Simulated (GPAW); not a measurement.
Entries from a set of simulations; values are calculated unless marked as measured.

### Screening of a field by S/Ta(110)

The cell holds 5 atoms: 4 Ta and 1 S. Cell: a = 2.867 Å, b = 2.867 Å, c = 27.431 Å, α = 90.0°, β = 90.0°, γ = 70.5°. Vacuum lies along c.

| Item | Value |
| --- | --- |
| method | GPAW, PAW setups; slab in vacuum (and 2 further levels or steps) |
| program | GPAW 26.7.0 |
| settings of one run | mode pw, cutoff 400 eV, PBE, k mesh (12, 12), fermi-dirac smearing, smearing width 0.1 eV, nbands 160, dipole on, probe 6.8 Å |
| cost | 9 runs, 2.3 h in all on 1 thread of Arm Neoverse V1, shared host (the runs of this entry) |
| notes | The in-plane lattice was kept as typed, which isn’t the functional’s own and leaves some strain; spin-orbit coupling and temperature are left out. |
| work function, upper and lower face | 5.395 and 4.784 eV |
| dipole along the normal | -0.0262 e Å |
| induced dipole per field | 0.513 e Å per V/Å |
| out-of-plane polarisability per area, α/(ε0 A) | 12.0 Å |

The field induces 0.513 e Å per V/Å, a polarisable thickness α/(ε0 A) of 12.0 Å beside 8.78 Å between the outermost nuclei. A perfect conductor would give the distance between its two image planes; a dielectric of thickness t gives t(1 - 1/ε). The two faces differ by 0.61 eV, the step that the slab's dipole makes (e p/(ε0 A) gives 0.61 eV), so the dipole layer is needed.

[Hosts, paths, dates, database ids (printed as entryN), source tags and the programs' standing remarks are cut or masked in the printed files.]
